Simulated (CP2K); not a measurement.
# Core excitations of propiolic acid, part 2 of 3

Where do the core excitations of propiolic acid lie (C K and O K edges), and which settings decide that?

CP2K 2026.2; core excitations of propiolic acid by linear-response TDDFT with core-valence separation.

So far. Step 2 (Geometry): The optimisation converged. Bond lengths (Å): C1–C2 1.212, C2–C3 1.444, C3–O4 1.369, C3–O5 1.221, C–H 1.070, O–H 0.981.

### Step 4. GW2X correction, C K edge

Level of this step: core excitations by linear-response TDDFT with core-valence separation, all-electron GAPW, PBEh(45%), GW2X correction of the core level (CP2K).

Changed: GW2X switched on. The orbitals of the earlier run with this functional and basis are copied in, so most of the SCF is skipped.

run.inp reads:

```
&GLOBAL
  PROJECT mol
  RUN_TYPE ENERGY
  PRINT_LEVEL LOW
  PREFERRED_DIAG_LIBRARY SCALAPACK
&END GLOBAL
&FORCE_EVAL
  &DFT
    BASIS_SET_FILE_NAME EMSL_BASIS_SETS
    POTENTIAL_FILE_NAME POTENTIAL
    AUTO_BASIS RI_XAS MEDIUM
    CHARGE 0
    &MGRID
      CUTOFF 300
      REL_CUTOFF 50
      NGRIDS 5
    &END MGRID
    &QS
      METHOD GAPW
    &END QS
    &POISSON
      PERIODIC NONE
      PSOLVER WAVELET
    &END POISSON
    &SCF
      SCF_GUESS RESTART
      EPS_SCF 1.0E-07
      MAX_SCF 60
    &END SCF
    &XC
      &XC_FUNCTIONAL
        &HYB_GGA_XC_PBEH
          _BETA 0.45
        &END HYB_GGA_XC_PBEH
      &END XC_FUNCTIONAL
      &HF
        FRACTION 0.45
        &MEMORY
          MAX_MEMORY 3000
        &END MEMORY
      &END HF
    &END XC
    &XAS_TDP
      &DONOR_STATES
        DEFINE_EXCITED BY_INDEX
        ATOM_LIST 1 2 3
        STATE_TYPES 1s 1s 1s
        N_SEARCH 5
        LOCALIZE
      &END DONOR_STATES
      TAMM_DANCOFF T
      N_EXCITED 30
      GRID C 150 200
      &KERNEL
        RI_REGION 3
        &XC_FUNCTIONAL
          &HYB_GGA_XC_PBEH
            _BETA 0.45
          &END HYB_GGA_XC_PBEH
        &END XC_FUNCTIONAL
        &EXACT_EXCHANGE
          FRACTION 0.45
        &END EXACT_EXCHANGE
      &END KERNEL
      &GW2X
      &END GW2X
    &END XAS_TDP
    &LOCALIZE
    &END LOCALIZE
  &END DFT
  &SUBSYS
    &CELL
      ABC 14 14 14
      PERIODIC NONE
    &END CELL
    &TOPOLOGY
      &CENTER_COORDINATES
      &END CENTER_COORDINATES
    &END TOPOLOGY
    &COORD
      C     1.859440    0.138834    0.519517
      C     0.715987    0.055870    0.127387
      C    -0.608657   -0.032122   -0.439807
      O    -1.568984   -0.169177    0.525876
      O    -0.848223    0.010237   -1.636823
      H     2.869796    0.213975    0.864855
      H    -2.419358   -0.217617    0.038995
    &END COORD
    &KIND C
      BASIS_SET aug-cc-pVDZ
      POTENTIAL ALL
    &END KIND
    &KIND O
      BASIS_SET aug-cc-pVDZ
      POTENTIAL ALL
    &END KIND
    &KIND H
      BASIS_SET aug-cc-pVDZ
      POTENTIAL ALL
    &END KIND
  &END SUBSYS
&END FORCE_EVAL
```

Run with:

```sh
> OMP_NUM_THREADS=2 cp2k.psmp -i run.inp -o run.out
```

Numbers of over 12 decimals in the logs are rounded to 6 here.

The log of the run:

```text
 [... SCF ...]
 Total energy:                                              -265.643215
 [...]
  # Start of calculations for donor state of type 1s for atom   2 of kind C
    The following localized MO(s) have been associated with the donor state(s)
    based on the overlap with the components of a minimal STO basis:
                                             Spin   MO index     overlap(sum)
                                                1          5          0.98781
    The next best overlap for spin 1 is 0.00000 for MO with index    1
    Mulliken population analysis retricted to the associated MO(s) yields:
                                                  Spin  MO index     charge
                                                     1         5      0.987
    - GW2X correction for donor MO with spin  1 and MO index    5:
                             iteration                convergence (eV)
                                     1                       11.150479
                                     2                        1.936487
                                     3                        0.024239
                                     4                        0.000003
      Final GW2X shift for this donor MO (eV):   6.007781
    Calculations done:
    First singlet XAS excitation energy (eV):                287.365661
    Ionization potentials for XPS (GW2X):                    293.078482
  # Start of calculations for donor state of type 1s for atom   3 of kind C
    The following localized MO(s) have been associated with the donor state(s)
    based on the overlap with the components of a minimal STO basis:
                                             Spin   MO index     overlap(sum)
                                                1          3          0.99513
    The next best overlap for spin 1 is 0.00000 for MO with index    1
    Mulliken population analysis retricted to the associated MO(s) yields:
                                                  Spin  MO index     charge
                                                     1         3      0.995
    - GW2X correction for donor MO with spin  1 and MO index    3:
                             iteration                convergence (eV)
[...]
Final GW2X shift for this donor MO (eV):   6.744199
    Calculations done:
    First singlet XAS excitation energy (eV):                290.356651
    Ionization potentials for XPS (GW2X):                    297.618476
  # Computing the RI 3-center Exchange integrals for batch    2(/   2) of 1 atoms of kind: C
  # Start of calculations for donor state of type 1s for atom   1 of kind C
    The following localized MO(s) have been associated with the donor state(s)
    based on the overlap with the components of a minimal STO basis:
                                             Spin   MO index     overlap(sum)
                                                1          4          0.98535
    The next best overlap for spin 1 is 0.00000 for MO with index    1
    Mulliken population analysis retricted to the associated MO(s) yields:
                                                  Spin  MO index     charge
                                                     1         4      0.984
    - GW2X correction for donor MO with spin  1 and MO index    4:
                             iteration                convergence (eV)
[...]
3                        0.032368
                                     4                        0.000007
      Final GW2X shift for this donor MO (eV):   6.125426
    Calculations done:
    First singlet XAS excitation energy (eV):                287.242304
    Ionization potentials for XPS (GW2X):                    293.352739
  !===========================================================================!
  !     End of TDDFPT driven X-rays absorption spectroscopy calculations      !
  !===========================================================================!
 ENERGY| Total FORCE_EVAL ( QS ) energy [hartree]           -264.453188
```

Elapsed: 23 s, on 2 threads of Arm Neoverse V1, shared host; peak memory 1.7 GiB; 38 s of CPU time.

The closing ENERGY line (-264.453 Ha) differs from the SCF total energy (-265.643 Ha); it is printed after the GW2X step and isn't used here.

Against PBEh(45%) in aug-cc-pVDZ, the leading lines move by +6.12 eV (C1, to 287.24), +6.01 eV (C2, to 287.37) and +6.75 eV (C3, to 290.36).

| atom | GW2X shift (eV) | core ionisation energy (eV) | leading line (eV) | term value (eV) |
| --- | --- | --- | --- | --- |
| C1 | 6.13 | 293.35 | 287.24 | 6.11 |
| C2 | 6.01 | 293.08 | 287.37 | 5.71 |
| C3 | 6.74 | 297.62 | 290.36 | 7.26 |

### Step 5. O K edge, PBEh(45%), aug-cc-pVDZ

One atom of each bonding pattern is excited: O4 (bonded to C and H) and O5 (bonded to C).

run.inp, as its differences from that of step 4:

```diff
@@ -45,4 +45,4 @@
         DEFINE_EXCITED BY_INDEX
-        ATOM_LIST 1 2 3
-        STATE_TYPES 1s 1s 1s
+        ATOM_LIST 4 5
+        STATE_TYPES 1s 1s
         N_SEARCH 5
@@ -52,3 +52,3 @@
       N_EXCITED 30
-      GRID C 150 200
+      GRID O 150 200
       &KERNEL
@@ -64,4 +64,2 @@
       &END KERNEL
-      &GW2X
-      &END GW2X
     &END XAS_TDP
```

The log of the run:

```text
 [... SCF ...]
 Total energy:                                              -265.643215
 [...]
  # Start of calculations for donor state of type 1s for atom   4 of kind O
    The following localized MO(s) have been associated with the donor state(s)
    based on the overlap with the components of a minimal STO basis:
                                             Spin   MO index     overlap(sum)
                                                1          1          0.99682
[...]
Mulliken population analysis retricted to the associated MO(s) yields:
                                                  Spin  MO index     charge
                                                     1         2      0.996
    Calculations done:
    First singlet XAS excitation energy (eV):                526.905520
  !===========================================================================!
  !     End of TDDFPT driven X-rays absorption spectroscopy calculations      !
  !===========================================================================!
 ENERGY| Total FORCE_EVAL ( QS ) energy [hartree]           -265.643215
```

It took 17 s on 2 threads; peak memory 1.6 GiB; 28 s of CPU time.

133 basis functions. The leading line of an atom is its first one with 35 % of the strongest within 2.5 eV of its lowest line over the strength cut. The first lines with a strength over 0.0015, states within 0.01 eV together:

| atom | energy (eV) | states | strength, one atom |
| --- | --- | --- | --- |
| O4 (bonded to C and H) | 530.07 | 1 | 0.0142 |
|  | 531.60 | 1 | 0.0207 |
|  | 533.19 | 1 | 0.0142 |
|  | 533.87 | 1 | 0.0027 |
|  | 534.43 | 1 | 0.0067 |
|  | 534.58 | 1 | 0.0052 |
|  | 534.72 | 1 | 0.0132 |
| O5 (bonded to C) | 526.91 | 1 | 0.0376 |
|  | 531.36 | 1 | 0.0080 |
|  | 531.84 | 1 | 0.0023 |
|  | 533.26 | 1 | 0.0027 |
|  | 533.51 | 1 | 0.0023 |
|  | 534.12 | 1 | 0.0043 |
|  | 534.67 | 1 | 0.0043 |

On this uncorrected scale the thresholds (GW2X ionisation energy less its shift, from the run below) lie at O4 535.0 and O5 533.5 eV; lines above them are discretised continuum.

Broadened with Gaussians of full width 0.5 eV, alike atoms added (oscillator strength per eV; rows of zeros left out):

```
E (eV)    sum     O4     O5
526.25  0.001  0.000  0.001
526.50  0.011  0.000  0.011
526.75  0.054  0.000  0.054
527.00  0.064  0.000  0.064
527.25  0.019  0.000  0.019
527.50  0.001  0.000  0.001
529.50  0.001  0.001  0.000
529.75  0.009  0.009  0.000
530.00  0.025  0.025  0.000
530.25  0.019  0.019  0.000
530.50  0.003  0.003  0.000
531.00  0.004  0.001  0.004
531.25  0.024  0.010  0.013
531.50  0.048  0.035  0.013
531.75  0.037  0.030  0.007
532.00  0.010  0.006  0.003
532.25  0.001  0.000  0.001
532.50  0.001  0.000  0.001
532.75  0.004  0.003  0.001
533.00  0.022  0.018  0.003
533.25  0.034  0.026  0.009
533.50  0.020  0.010  0.009
533.75  0.012  0.005  0.007
534.00  0.014  0.006  0.008
534.25  0.023  0.015  0.008
534.50  0.045  0.036  0.009
534.75  0.051  0.037  0.014
535.00  0.032  0.023  0.008
535.25  0.027  0.022  0.005
535.50  0.023  0.013  0.010
535.75  0.018  0.005  0.013
536.00  0.021  0.011  0.011
536.25  0.023  0.019  0.004
536.50  0.011  0.011  0.001
536.75  0.007  0.006  0.000
537.00  0.013  0.010  0.002
537.25  0.016  0.008  0.007
537.50  0.014  0.003  0.011
537.75  0.012  0.001  0.011
538.00  0.020  0.005  0.015
538.25  0.025  0.011  0.015
538.50  0.027  0.011  0.017
538.75  0.026  0.008  0.018
539.00  0.018  0.005  0.013
539.25  0.007  0.003  0.004
539.50  0.012  0.005  0.006
539.75  0.029  0.010  0.019
540.00  0.024  0.008  0.016
540.25  0.010  0.007  0.004
540.50  0.009  0.008  0.000
540.75  0.006  0.006  0.000
```

### Step 6. GW2X correction, O K edge

Changed: GW2X switched on. The orbitals of the earlier run with this functional and basis are copied in, so most of the SCF is skipped.

run.inp, as its differences from that of step 5:

```diff
@@ -64,2 +64,4 @@
       &END KERNEL
+      &GW2X
+      &END GW2X
     &END XAS_TDP
```

The log of the run:

```text
 [... SCF ...]
 Total energy:                                              -265.643215
 [...]
  # Start of calculations for donor state of type 1s for atom   4 of kind O
    The following localized MO(s) have been associated with the donor state(s)
    based on the overlap with the components of a minimal STO basis:
                                             Spin   MO index     overlap(sum)
                                                1          1          0.99682
[...]
4                        0.000195
      Final GW2X shift for this donor MO (eV):   4.708547
    Calculations done:
    First singlet XAS excitation energy (eV):                531.614067
    Ionization potentials for XPS (GW2X):                    538.229145
  !===========================================================================!
  !     End of TDDFPT driven X-rays absorption spectroscopy calculations      !
  !===========================================================================!
 ENERGY| Total FORCE_EVAL ( QS ) energy [hartree]           -264.453188
```

Wall time 19 s (2 threads); peak memory 1.7 GiB.

The closing ENERGY line (-264.453 Ha) differs from the SCF total energy (-265.643 Ha); it is printed after the GW2X step and isn't used here.

Against PBEh(45%) in aug-cc-pVDZ, the leading lines move by +5.25 eV (O4, to 535.32) and +4.70 eV (O5, to 531.61).

```csv
atom,GW2X shift (eV),core ionisation energy (eV),leading line (eV),term value (eV)
O4,5.25,540.23,535.32,4.91
O5,4.71,538.23,531.61,6.62
```

### Step 7. Another functional, O K edge

Changed: functional from PBEh(45%) to PBE0.

run.inp, as its differences from that of step 5:

```diff
@@ -25,3 +25,3 @@
     &SCF
-      SCF_GUESS RESTART
+      SCF_GUESS ATOMIC
       EPS_SCF 1.0E-07
@@ -32,3 +32,2 @@
         &HYB_GGA_XC_PBEH
-          _BETA 0.45
         &END HYB_GGA_XC_PBEH
@@ -36,3 +35,3 @@
       &HF
-        FRACTION 0.45
+        FRACTION 0.25
         &MEMORY
@@ -57,3 +56,2 @@
           &HYB_GGA_XC_PBEH
-            _BETA 0.45
           &END HYB_GGA_XC_PBEH
@@ -61,3 +59,3 @@
         &EXACT_EXCHANGE
-          FRACTION 0.45
+          FRACTION 0.25
         &END EXACT_EXCHANGE
```

The log of the run:

```text
 [... SCF ...]
 Total energy:                                              -265.642667
 [...]
  # Start of calculations for donor state of type 1s for atom   4 of kind O
    The following localized MO(s) have been associated with the donor state(s)
    based on the overlap with the components of a minimal STO basis:
                                             Spin   MO index     overlap(sum)
                                                1          1          0.99627
[...]
Mulliken population analysis retricted to the associated MO(s) yields:
                                                  Spin  MO index     charge
                                                     1         2      0.996
    Calculations done:
    First singlet XAS excitation energy (eV):                519.004948
  !===========================================================================!
  !     End of TDDFPT driven X-rays absorption spectroscopy calculations      !
  !===========================================================================!
 ENERGY| Total FORCE_EVAL ( QS ) energy [hartree]           -265.642667
```

It took 71 s on 2 threads; peak memory 1.7 GiB; 1.9 min of CPU time.

Against PBEh(45%) in aug-cc-pVDZ, the leading lines move by -8.86 eV (O4, to 521.21) and -7.91 eV (O5, to 519.00); the strength of O4's goes from 0.0142 to 0.0107. The next line of O4 over the strength cut lies 1.93 eV higher, against 1.53.

(Part 2 of 3 ends here.)

[Banner, clock and machine lines of the logs are left out without a mark of their own.]

[Logs are printed without paths, hosts, clocks, repeated set-up lines and the standing remarks that a program may print on its own settings, such as how far it seeks lower states.]

[Hosts, paths, dates, database ids (printed as entryN), source tags and the programs' standing remarks are cut or masked in the printed files.]
